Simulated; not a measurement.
## Sensitivity of the G0W0 gap of Ga2Se3 (alpha (ferroelectric) quintuple layer)

A base run on Ga2Se3 (alpha (ferroelectric) quintuple layer), then changed inputs.

Method: G0W0 on PBE, plane waves, PAW; PAW set soft_1.

In doubt: GW ran without a cut-off Coulomb interaction for the vacuum (step 4), so the values of those runs are not to be relied on.

## Step 1: The starting structure

The cell holds 5 atoms: 3 Se and 2 Ga. Its edges and angles: a = 3.842 Å, b = 3.842 Å, c = 35.900 Å, α = 90.0°, β = 90.0°, γ = 120.0°. Vacuum lies along c.

As a file:

```cif
data_structure
_symmetry_space_group_name_H-M 'P 1'
_symmetry_Int_Tables_number 1
_cell_length_a 3.8424
_cell_length_b 3.8424
_cell_length_c 35.9000
_cell_angle_alpha 90.000
_cell_angle_beta 90.000
_cell_angle_gamma 120.000
_cell_volume 459.01
loop_
_atom_site_label
_atom_site_type_symbol
_atom_site_fract_x
_atom_site_fract_y
_atom_site_fract_z
_atom_site_occupancy
Se1 Se 0.00000 0.00000 0.58843 1
Ga2 Ga 0.33333 0.66667 0.55657 1
Se3 Se 0.33333 0.66667 0.49083 1
Ga4 Ga 0.66667 0.33333 0.44621 1
Se5 Se 0.00000 0.00000 0.41157 1
```

The structure was relaxed with PBE. The runs that relaxed it are not among those shown. The Coulomb interaction is cut off across the vacuum.

## Step 2: The base run: 3×3×1 mesh, 253 empty bands, screening to 39 eV, PAW set soft_1 files

Now the one-shot GW correction: screening in the RPA, then the self-energy of the levels asked for. This step takes PAW set soft_1 files.

input.yaml

```yaml
crystal:
  lattice:
    - [3.8423570834, 0.0, 0.0]
    - [-1.9211785417, 3.3275788446, 0.0]
    - [0.0, 0.0, 35.9]
  atoms:
    - { symbol: Se, position: [0.0, 0.0, 0.5884270315] }
    - { symbol: Ga, position: [0.3333333333, 0.6666666667, 0.556571838] }
    - { symbol: Se, position: [0.3333333333, 0.6666666667, 0.4908311595] }
    - { symbol: Ga, position: [0.6666666667, 0.3333333333, 0.4462090722] }
    - { symbol: Se, position: [0.0, 0.0, 0.4115729685] }
  periodic: [true, true, false]
kpoints:
  mp_grid: { grid: [3, 3, 1] }
hamiltonian:
  xc: pbe
  pseudopotentials: { kind: paw, paw: { folder: soft_1 } }
scf:
  occupations: { method: fixed }
gw:
  n_empty_bands: 253
  ecut_chi: 39.0
  qp_bands: [v2, c2]
  qp_kpoints: band_edges
  screening: { model: contour_deformation }
```

Command:

```bash
$ dft run input.yaml --threads 4 --pin off --max-ram 17510MiB --backend cpu --events-out ev --progress --plain --runs-dir out
```

Numbers of over 12 decimals in the logs are rounded to 6 here.

The log of the run:

```text
Engine: dft, aarch64-unknown-linux-gnu
Pseudopotentials: kind: paw
Pseudopotential: Se, paw, valence charge 16, recommended cutoff 420 eV (normal), soft_1/Se.paw
Pseudopotential: Ga, paw, valence charge 13, recommended cutoff 420 eV (normal), soft_1/Ga.paw
Functional definition: PBE
  parameter kappa = 0.804
  parameter beta = 0.066725
  exchange = pbe_x(kappa = kappa, mu = beta*pi^2/3)
  correlation = pbe_c(beta = beta)
Crystal: 5 atoms, lattice volume = 459.008 Å³
Basis set: ecut = 420 eV, 8927 PW (Γ)
Bands: 45, of which v1, the nominal top of the filled ones, is band 37 counted from 1 (36 counted from 0)
Symmetry: 6 space group operations
Space group: P3m1 (ITA 156), of the structure as read, at distance tolerance 7.7e-5 Å
k-points: 3 of 9 (time reversal used)
Non-local potential: Se, projectors of the file, l = 0: 2, l = 1: 2, l = 2: 3, l = 3: 1
Non-local potential: Ga, projectors of the file, l = 0: 2, l = 1: 2, l = 2: 3, l = 3: 1
PAW form: soft (Blöchl's): semilocal exchange-correlation on the pseudo side does not see the compensation charge
PAW one-centre angular grid: Se, 590 points (default); XC on 64 Gauss nodes
PAW one-centre angular grid: Ga, 590 points (default); XC on 64 Gauss nodes
Initial density: superposition of atomic densities (neutral atoms: chi_scale 0, normalization atom)
Initial wavefunctions: pseudopotential atomic-orbital guess
Functional: x = pbe(κ = 0.804, μ = 0.219515), c = pbe(β = 0.066725)
SCF iter   1: F=—  HF=-23975.842680 eV  |F-HF|=—  |Δ(HF+E_count)|=         —  Δρ=2.02e-2  dr2=2.50e0  ethr=3.10e-3  ⟨swp⟩=6.0  Hψ=505  notcnv=0  defer=18
preconditioner: auto → Resta (q_TF=auto, 2.013 Å⁻¹)  ε∞=1.7  [insulator: Δε(μ)=1.776 eV  Ē_g=13.939 eV  n_scr=64 (ndim 8)  ℏωp=11.5 eV  f_vac=0.722  ε∞_Penn≈1.7  vacuum switching on, ρ_ref=1.4e-2 e/Å³]
SCF iter   2: F=—  HF=-23975.666055 eV  |F-HF|=—  |Δ(HF+E_count)|=   1.77e-1  Δρ=1.17e-2  dr2=1.07e1  ethr=3.10e-3  ⟨swp⟩=4.7  Hψ=260  notcnv=0  defer=18  recentre
SCF iter   3: F=—  HF=-23975.749232 eV  |F-HF|=—  |Δ(HF+E_count)|=   8.32e-2  Δρ=1.35e-2  dr2=4.19e0  ethr=3.10e-3  ⟨swp⟩=3.7  Hψ=204  notcnv=0  defer=18
SCF iter   4: F=—  HF=-23975.366115 eV  |F-HF|=—  |Δ(HF+E_count)|=   3.83e-1  Δρ=5.84e-3  dr2=7.63e-1  ethr=3.10e-3  ⟨swp⟩=2.0  Hψ=175  notcnv=0  defer=18
SCF iter   5: F=—  HF=-23975.319068 eV  |F-HF|=—  |Δ(HF+E_count)|=   4.70e-2  Δρ=1.95e-3  dr2=1.66e-1  ethr=1.03e-3  ⟨swp⟩=3.0  Hψ=174  notcnv=0  defer=18
SCF iter   6: F=—  HF=-23975.304953 eV  |F-HF|=—  |Δ(HF+E_count)|=   1.41e-2  Δρ=5.93e-4  dr2=9.33e-3  ethr=2.24e-4  ⟨swp⟩=2.3  Hψ=192  notcnv=0  defer=18
SCF iter   7: F=—  HF=-23975.303689 eV  |F-HF|=—  |Δ(HF+E_count)|=   1.26e-3  Δρ=2.32e-4  dr2=1.14e-3  ethr=1.26e-5  ⟨swp⟩=3.0  Hψ=219  notcnv=0  defer=18
[...]
SCF iter  12: F=-23975.303572 eV  HF=-23975.303572 eV  |F-HF|=5.97e-8  |Δ(HF+E_count)|=   3.04e-7  Δρ=2.14e-6  dr2=8.64e-8  ethr=1.35e-10  ⟨swp⟩=19.0  Hψ=738  notcnv=0
SCF 1 converged in 12 iterations: F = -23975.303572 eV  dr2 = 8.64e-8
[...]
NSCF: frozen V_eff on 3 k-points
G₀W₀ screening: q 1/3
[... further progress lines ...]
NSCF: frozen V_eff on 1 k-points
SCF converged after 12 iterations
Free energy (F): -23975.303572 eV
Harris-Foulkes:  -23975.303572 eV  (|F-HF|=5.97e-8)
Internal energy: -23975.303572 eV  (E = F + TS)
E sigma→0 (E₀):  -23975.303572 eV
Fermi energy:    -5.546125 eV
--- Per-component energies (eV) ---
  E_band       = -2233.399169
  E_kinetic    = 555.149063
  E_local      = -250107.511113  (includes V_loc(G=0)·N_el)
  E_nonlocal   = -1246.890256
  E_hartree    = 125166.184463
  E_xc         = -380.293620
  E_vxc        = -380.939448  (∫ρ·V_xc dr)
  E_paw        = -10377.319016  (= ΣΔE_a)
  E_vpaw       = -1385.579340  (= ΣTr[D̂ρ^β])
  E_aug_tail   = -0.001574  (compensation charges beyond the density's cutoff)
  E_ewald      = 112415.378479
  E_smearing   = -0.000000  (= −TS)
  E_closure    = -0.000000  (closes the sum)
  Σ components = -23975.303572   (vs F -23975.303572, Δ=0.00e0)
--- Band table (eV) ---
  k-point 0: bands = [... 33 lower, -5.7858, -5.7858, -5.5803, -5.5803, -4.4704, -3.5603, -1.7542 (-1.7542°), -0.9684 (-0.9683°), ... 4 higher]
  k-point 1: bands = [... 33 lower, -7.2894, -7.1974, -6.4347, -5.5461, -3.9398, -3.3689, -2.1220, -0.6963 (-0.6963°), ... 4 higher]
  k-point 2: bands = [... 33 lower, -8.0838, -7.7240, -7.3517, -5.8680, -3.4032, -2.8748, -1.2306, -0.3544, ... 4 higher]
  ° read free of the cell's end (the report's vacuum.weakly_bound_levels)
--- G₀W₀: contour deformation, 7 samples at zero and on the imaginary axis and 1 off it, 9 q-points, 253 empty bands' worth ---
  eigenvalues of the whole cell's RPA ε∞ on this k-mesh (on a slab, of 1 + 4πα/V) = 1.2235, 5.7242, 5.7242; static W/v taken at q = 0 is 0.342311
  gw.qp_kpoints: band_edges: 3 of 3 stored k-points solved, in 1 pass; an edge of the gap read off the rows below is read off those points alone
    ik  band        ε_KS         Σx   Σc(E_QP)       V_xc       Z   E_QP_lin       E_QP  E_QP is
     0    36     -5.5803   -18.0731     2.5418   -15.4364  0.7111    -5.6756    -5.6752  root
     0    37     -5.5803   -18.0731     2.5418   -15.4364  0.7111    -5.6756    -5.6752  root
     0    38     -4.4704   -10.2270    -3.1654   -13.9329  0.7388    -3.9169    -3.9300  root
     0    39     -3.5603   -10.0099    -3.6244   -14.3465  0.7242    -2.8307    -2.8482  root
     1    36     -6.4347   -16.5121     2.3477   -14.1266  0.6872    -6.4725    -6.4724  root
     1    37     -5.5461   -17.9491     2.4523   -15.4204  0.7103    -5.6227    -5.6225  root
     1    38     -3.9398    -9.7055    -3.1616   -13.3680  0.7350    -3.4280    -3.4389  root
     1    39     -3.3689    -9.5319    -3.5456   -13.6827  0.7282    -2.7464    -2.7637  root
     2    36     -7.3517   -16.9087     2.4149   -14.4748  0.6676    -7.3707    -7.3707  root
     2    37     -5.8680   -16.9269     2.3835   -14.4652  0.6999    -5.9465    -5.9463  root
     2    38     -3.4032    -9.2533    -3.2252   -12.9202  0.7343    -2.9522    -2.9616  root
     2    39     -2.8748   -10.5568    -3.3759   -14.5708  0.7293    -2.2149    -2.2367  root
```

The job ended after 39 s (4 threads of Arm Neoverse V1, shared host; peak memory 2.3 GiB; 2.4 min of CPU time).

In the SCF lines HF is the Harris–Foulkes energy and dr2 the Hartree energy of the density residual, in eV; the loop may stop once dr2 is under the threshold and the program's other checks hold. Hψ counts applications of the Hamiltonian.

Numbers from this step:

* bands summed: 290
* plane waves in the screening matrix: 211
* q-points in the mesh: 9
* G0W0 gap on the mesh: 1.693 eV
* k of the valence top: 0, 0.3333, 0
* k of the conduction bottom: 0, 0, 0
* starting gap on the mesh: 1.076 eV
* Z at the valence top: 0.7103
* Z at the conduction bottom: 0.7388
* least direct G0W0 gap on the computed points: 1.745 eV

The gap on the mesh goes from 1.08 eV to 1.69 eV, a correction of +0.62 eV. Between the two edge states, bare exchange in place of the xc potential would open the gap by 6.23 eV, and correlation takes back 5.62 eV.

## Step 3: Variant: taller cell

The cell differs from the one that the last finished run ended in (c 35.900 → 47.900 Å).

input.yaml, the sections that differ from step 2:

```yaml
crystal:
  lattice:
    - [3.8423570834, 0.0, 0.0]
    - [-1.9211785417, 3.3275788446, 0.0]
    - [0.0, 0.0, 47.9]
  atoms:
    - { symbol: Se, position: [0.0, 0.0, 0.5662741217] }
    - { symbol: Ga, position: [0.3333333333, 0.6666666667, 0.5423993525] }
    - { symbol: Se, position: [0.3333333333, 0.6666666667, 0.493128155] }
    - { symbol: Ga, position: [0.6666666667, 0.3333333333, 0.4596848788] }
    - { symbol: Se, position: [0.0, 0.0, 0.4337258783] }
  periodic: [true, true, false]
gw:
  n_empty_bands: 338
  ecut_chi: 39.0
  qp_bands: [v2, c2]
  qp_kpoints: band_edges
  screening: { model: contour_deformation }
# kpoints, hamiltonian, scf: as in step 2
```

The log of the run:

```text
[...]
Crystal: 5 atoms, lattice volume = 612.437 Å³
Basis set: ecut = 420 eV, 11921 PW (Γ)
Bands: 45, of which v1, the nominal top of the filled ones, is band 37 counted from 1 (36 counted from 0)
[... 1 set-up line as in the run before ...]
[...]
k-points: 3 of 9 (time reversal used)
[...]
SCF iter   1: F=—  HF=-23975.842903 eV  |F-HF|=—  |Δ(HF+E_count)|=         —  Δρ=1.75e-2  dr2=2.50e0  ethr=3.10e-3  ⟨swp⟩=6.3  Hψ=508  notcnv=0  defer=18
[...]
SCF iter  14: F=-23975.303582 eV  HF=-23975.303582 eV  |F-HF|=4.59e-8  |Δ(HF+E_count)|=   6.00e-9  Δρ=8.57e-7  dr2=5.08e-8  ethr=1.35e-10  ⟨swp⟩=2.0  Hψ=338  notcnv=0
SCF 1 converged in 14 iterations: F = -23975.303582 eV  dr2 = 5.08e-8
[...]
NSCF: frozen V_eff on 3 k-points
G₀W₀ screening: q 1/3
[... further progress lines ...]
[...]
SCF converged after 14 iterations
Free energy (F): -23975.303582 eV
[...]
Internal energy: -23975.303582 eV  (E = F + TS)
E sigma→0 (E₀):  -23975.303582 eV
Fermi energy:    -5.546222 eV
[...]
--- Band table (eV) ---
  k-point 0: bands = [... 33 lower, -5.7860, -5.7860, -5.5804, -5.5804, -4.4703, -3.5604, -1.7543 (-1.7543°), -0.9682 (-0.9682°), ... 4 higher]
  k-point 1: bands = [... 33 lower, -7.2893, -7.1976, -6.4348, -5.5462, -3.9398, -3.3689, -2.1219, -0.6963 (-0.6963°), ... 4 higher]
  k-point 2: bands = [... 33 lower, -8.0839, -7.7238, -7.3518, -5.8681, -3.4033, -2.8747, -1.2305, -0.3543, ... 4 higher]
  ° read free of the cell's end (the report's vacuum.weakly_bound_levels)
[...]
0    36     -5.5804   -18.0728     2.5394   -15.4362  0.7111    -5.6780    -5.6776  root
     0    37     -5.5804   -18.0728     2.5394   -15.4362  0.7111    -5.6780    -5.6776  root
     0    38     -4.4703   -10.2272    -3.1686   -13.9330  0.7387    -3.9203    -3.9332  root
     0    39     -3.5604   -10.0098    -3.6277   -14.3464  0.7242    -2.8344    -2.8516  root
     1    36     -6.4348   -16.5123     2.3451   -14.1267  0.6872    -6.4754    -6.4752  root
     1    37     -5.5462   -17.9491     2.4499   -15.4204  0.7103    -5.6252    -5.6250  root
     1    38     -3.9398    -9.7057    -3.1648   -13.3682  0.7350    -3.4315    -3.4421  root
     1    39     -3.3689    -9.5319    -3.5491   -13.6828  0.7282    -2.7501    -2.7672  root
     2    36     -7.3518   -16.9088     2.4125   -14.4749  0.6675    -7.3733    -7.3733  root
     2    37     -5.8681   -16.9270     2.3811   -14.4652  0.6998    -5.9492    -5.9489  root
     2    38     -3.4033    -9.2536    -3.2282   -12.9205  0.7343    -2.9553    -2.9646  root
     2    39     -2.8747   -10.5567    -3.3793   -14.5707  0.7292    -2.2184    -2.2400  root
```

Wall time 82 s (4 threads); peak memory 3.6 GiB; 4.9 min of CPU time.

The G0W0 gap on the mesh is 1.692 eV.

Against the base:

```
        setting  base  variant
    empty bands   253      338
cell height (Å)  35.9     47.9
```

| quantity | variant | base |
| --- | --- | --- |
| starting gap on the mesh | 1.076 | 1.076 |
| G0W0 gap on the mesh | 1.692 | 1.693 |
| least direct G0W0 gap on the computed points | 1.744 | 1.745 |
| Z at the valence top | 0.710 | 0.710 |
| Z at the conduction bottom | 0.739 | 0.739 |

## Step 4: Variant: repeated sheets, Coulomb interaction not cut

The cell differs from the one that the last finished run ended in (c 47.900 → 22.400 Å).

input.yaml, the sections that differ from step 3:

```yaml
crystal:
  lattice:
    - [3.8423570834, 0.0, 0.0]
    - [-1.9211785417, 3.3275788446, 0.0]
    - [0.0, 0.0, 22.4]
  atoms:
    - { symbol: Se, position: [0.0, 0.0, 0.6417201085] }
    - { symbol: Ga, position: [0.3333333333, 0.6666666667, 0.5906664725] }
    - { symbol: Se, position: [0.3333333333, 0.6666666667, 0.4853052957] }
    - { symbol: Ga, position: [0.6666666667, 0.3333333333, 0.4137904327] }
    - { symbol: Se, position: [0.0, 0.0, 0.3582798915] }
  periodic: [true, true, true]
gw:
  n_empty_bands: 158
  ecut_chi: 39.0
  qp_bands: [v2, c2]
  qp_kpoints: band_edges
  screening: { model: contour_deformation }
# kpoints, hamiltonian, scf: as in step 3
```

The log of the run:

```text
[...]
Crystal: 5 atoms, lattice volume = 286.401 Å³
Basis set: ecut = 420 eV, 5583 PW (Γ)
Bands: 45, of which v1, the nominal top of the filled ones, is band 37 counted from 1 (36 counted from 0)
[... 1 set-up line as in the run before ...]
[...]
k-points: 3 of 9 (time reversal used)
[...]
SCF iter   1: F=—  HF=-23975.842620 eV  |F-HF|=—  |Δ(HF+E_count)|=         —  Δρ=2.56e-2  dr2=2.34e0  ethr=3.10e-3  ⟨swp⟩=5.0  Hψ=461  notcnv=0  defer=18
[...]
SCF iter  11: F=-23975.306056 eV  HF=-23975.306056 eV  |F-HF|=1.47e-8  |Δ(HF+E_count)|=   8.07e-9  Δρ=2.25e-6  dr2=1.72e-8  ethr=1.35e-10  ⟨swp⟩=4.0  Hψ=389  notcnv=0
SCF 1 converged in 11 iterations: F = -23975.306056 eV  dr2 = 1.72e-8
[...]
G₀W₀ screening: q 1/3
[... further progress lines ...]
[...]
SCF converged after 11 iterations
Free energy (F): -23975.306056 eV
[...]
Internal energy: -23975.306056 eV  (E = F + TS)
E sigma→0 (E₀):  -23975.306056 eV
Fermi energy:    -0.336624 eV
[...]
--- Band table (eV) ---
  k-point 0: bands = [... 33 lower, -0.5821, -0.5821, -0.3675, -0.3675, 0.7549, 1.6468, 3.4569, 4.2552, ... 4 higher]
  k-point 1: bands = [... 33 lower, -2.0670, -1.9893, -1.2312, -0.3366, 1.2762, 1.8508, 3.1009, 4.5251, ... 4 higher]
  k-point 2: bands = [... 33 lower, -2.8744, -2.4965, -2.1415, -0.6627, 1.8095, 2.3493, 3.9929, 4.8673, ... 4 higher]
[...]
0    36     -0.3675   -18.1119     2.6248   -15.4288  0.7151    -0.4258    -0.4256  root
     0    37     -0.3675   -18.1119     2.6248   -15.4288  0.7151    -0.4258    -0.4256  root
     0    38      0.7549   -10.0603    -3.2342   -13.9473  0.7429     1.4261     1.4077  root
     0    39      1.6468    -9.9671    -3.6357   -14.3316  0.7302     2.3929     2.3755  root
     1    36     -1.2312   -16.6837     2.4820   -14.1269  0.6910    -1.3063    -1.3060  root
     1    37     -0.3366   -18.0203     2.5454   -15.4199  0.7142    -0.3916    -0.3914  root
     1    38      1.2762    -9.5976    -3.2041   -13.3800  0.7392     1.8682     1.8545  root
     1    39      1.8508    -9.4704    -3.5687   -13.6853  0.7328     2.5156     2.4970  root
     2    36     -2.1415   -17.0759     2.5433   -14.4783  0.6671    -2.1960    -2.1958  root
     2    37     -0.6627   -17.0462     2.4978   -14.4662  0.7037    -0.7451    -0.7449  root
     2    38      1.8095    -9.1665    -3.2632   -12.9399  0.7385     2.3317     2.3198  root
     2    39      2.3493   -10.3950    -3.4340   -14.5725  0.7330     3.1212     3.0927  root
```

Run time: 13 s. Hardware: 4 threads; peak memory 1.2 GiB; 46 s of CPU time.

Against the base:

| setting | base | variant |
| --- | --- | --- |
| empty bands | 253 | 158 |
| cell height (Å) | 35.9 | 22.4 |
| Coulomb cut-off | across the vacuum | none |

```
                                    quantity  variant   base
                    starting gap on the mesh    1.092  1.076
                        G0W0 gap on the mesh    1.799  1.693
least direct G0W0 gap on the computed points    1.833  1.745
                        Z at the valence top    0.714  0.710
                  Z at the conduction bottom    0.743  0.739
```

## Step 5: Outcome

| Property | Result |
| --- | --- |
| base | 1.69 eV, 39 s |
| taller cell | 1.69 eV, 82 s |
| repeated sheets, Coulomb interaction not cut | 1.80 eV, 13 s |

Taller cell: the gap moves by −0.001 eV and the time by a factor of 2.1. The variant differs from the base in empty bands and cell height together, so the change can't be laid to one of them. Repeated sheets, Coulomb interaction not cut: the gap moves by +0.11 eV and the time by a factor of 0.33; such settings are too crude to quote. The variant differs from the base in empty bands, cell height and Coulomb cut-off together, so the change can't be laid to one of them. All runs here use a coarse mesh and modest cutoffs; they test settings and are not final values. Mesh or cutoff lie under what a gap needs, so these runs test behaviour and cost; their gaps are not to be quoted. The mesh in the plane is coarse for a sheet; gap and any exciton binding can still move on denser ones. The many-body steps are scalar-relativistic: spin-orbit coupling is not in them.

[Paths, hosts, dates, memory and timing lines, banners, echoed tables and standing remarks are left out of the program output.]

[Logs are printed without paths, hosts, clocks, repeated set-up lines and the standing remarks that a program may print on its own settings, such as how far it seeks lower states.]

[Runs of the session that timed out or met a known fault of the program may be left out.]

[Cells called generated may have been cut or substituted from an entry of the Crystallography Open Database or the Materials Project.]

[Hosts, paths, dates, database ids (printed as entryN), source tags and the programs' standing remarks are cut or masked in the printed files.]
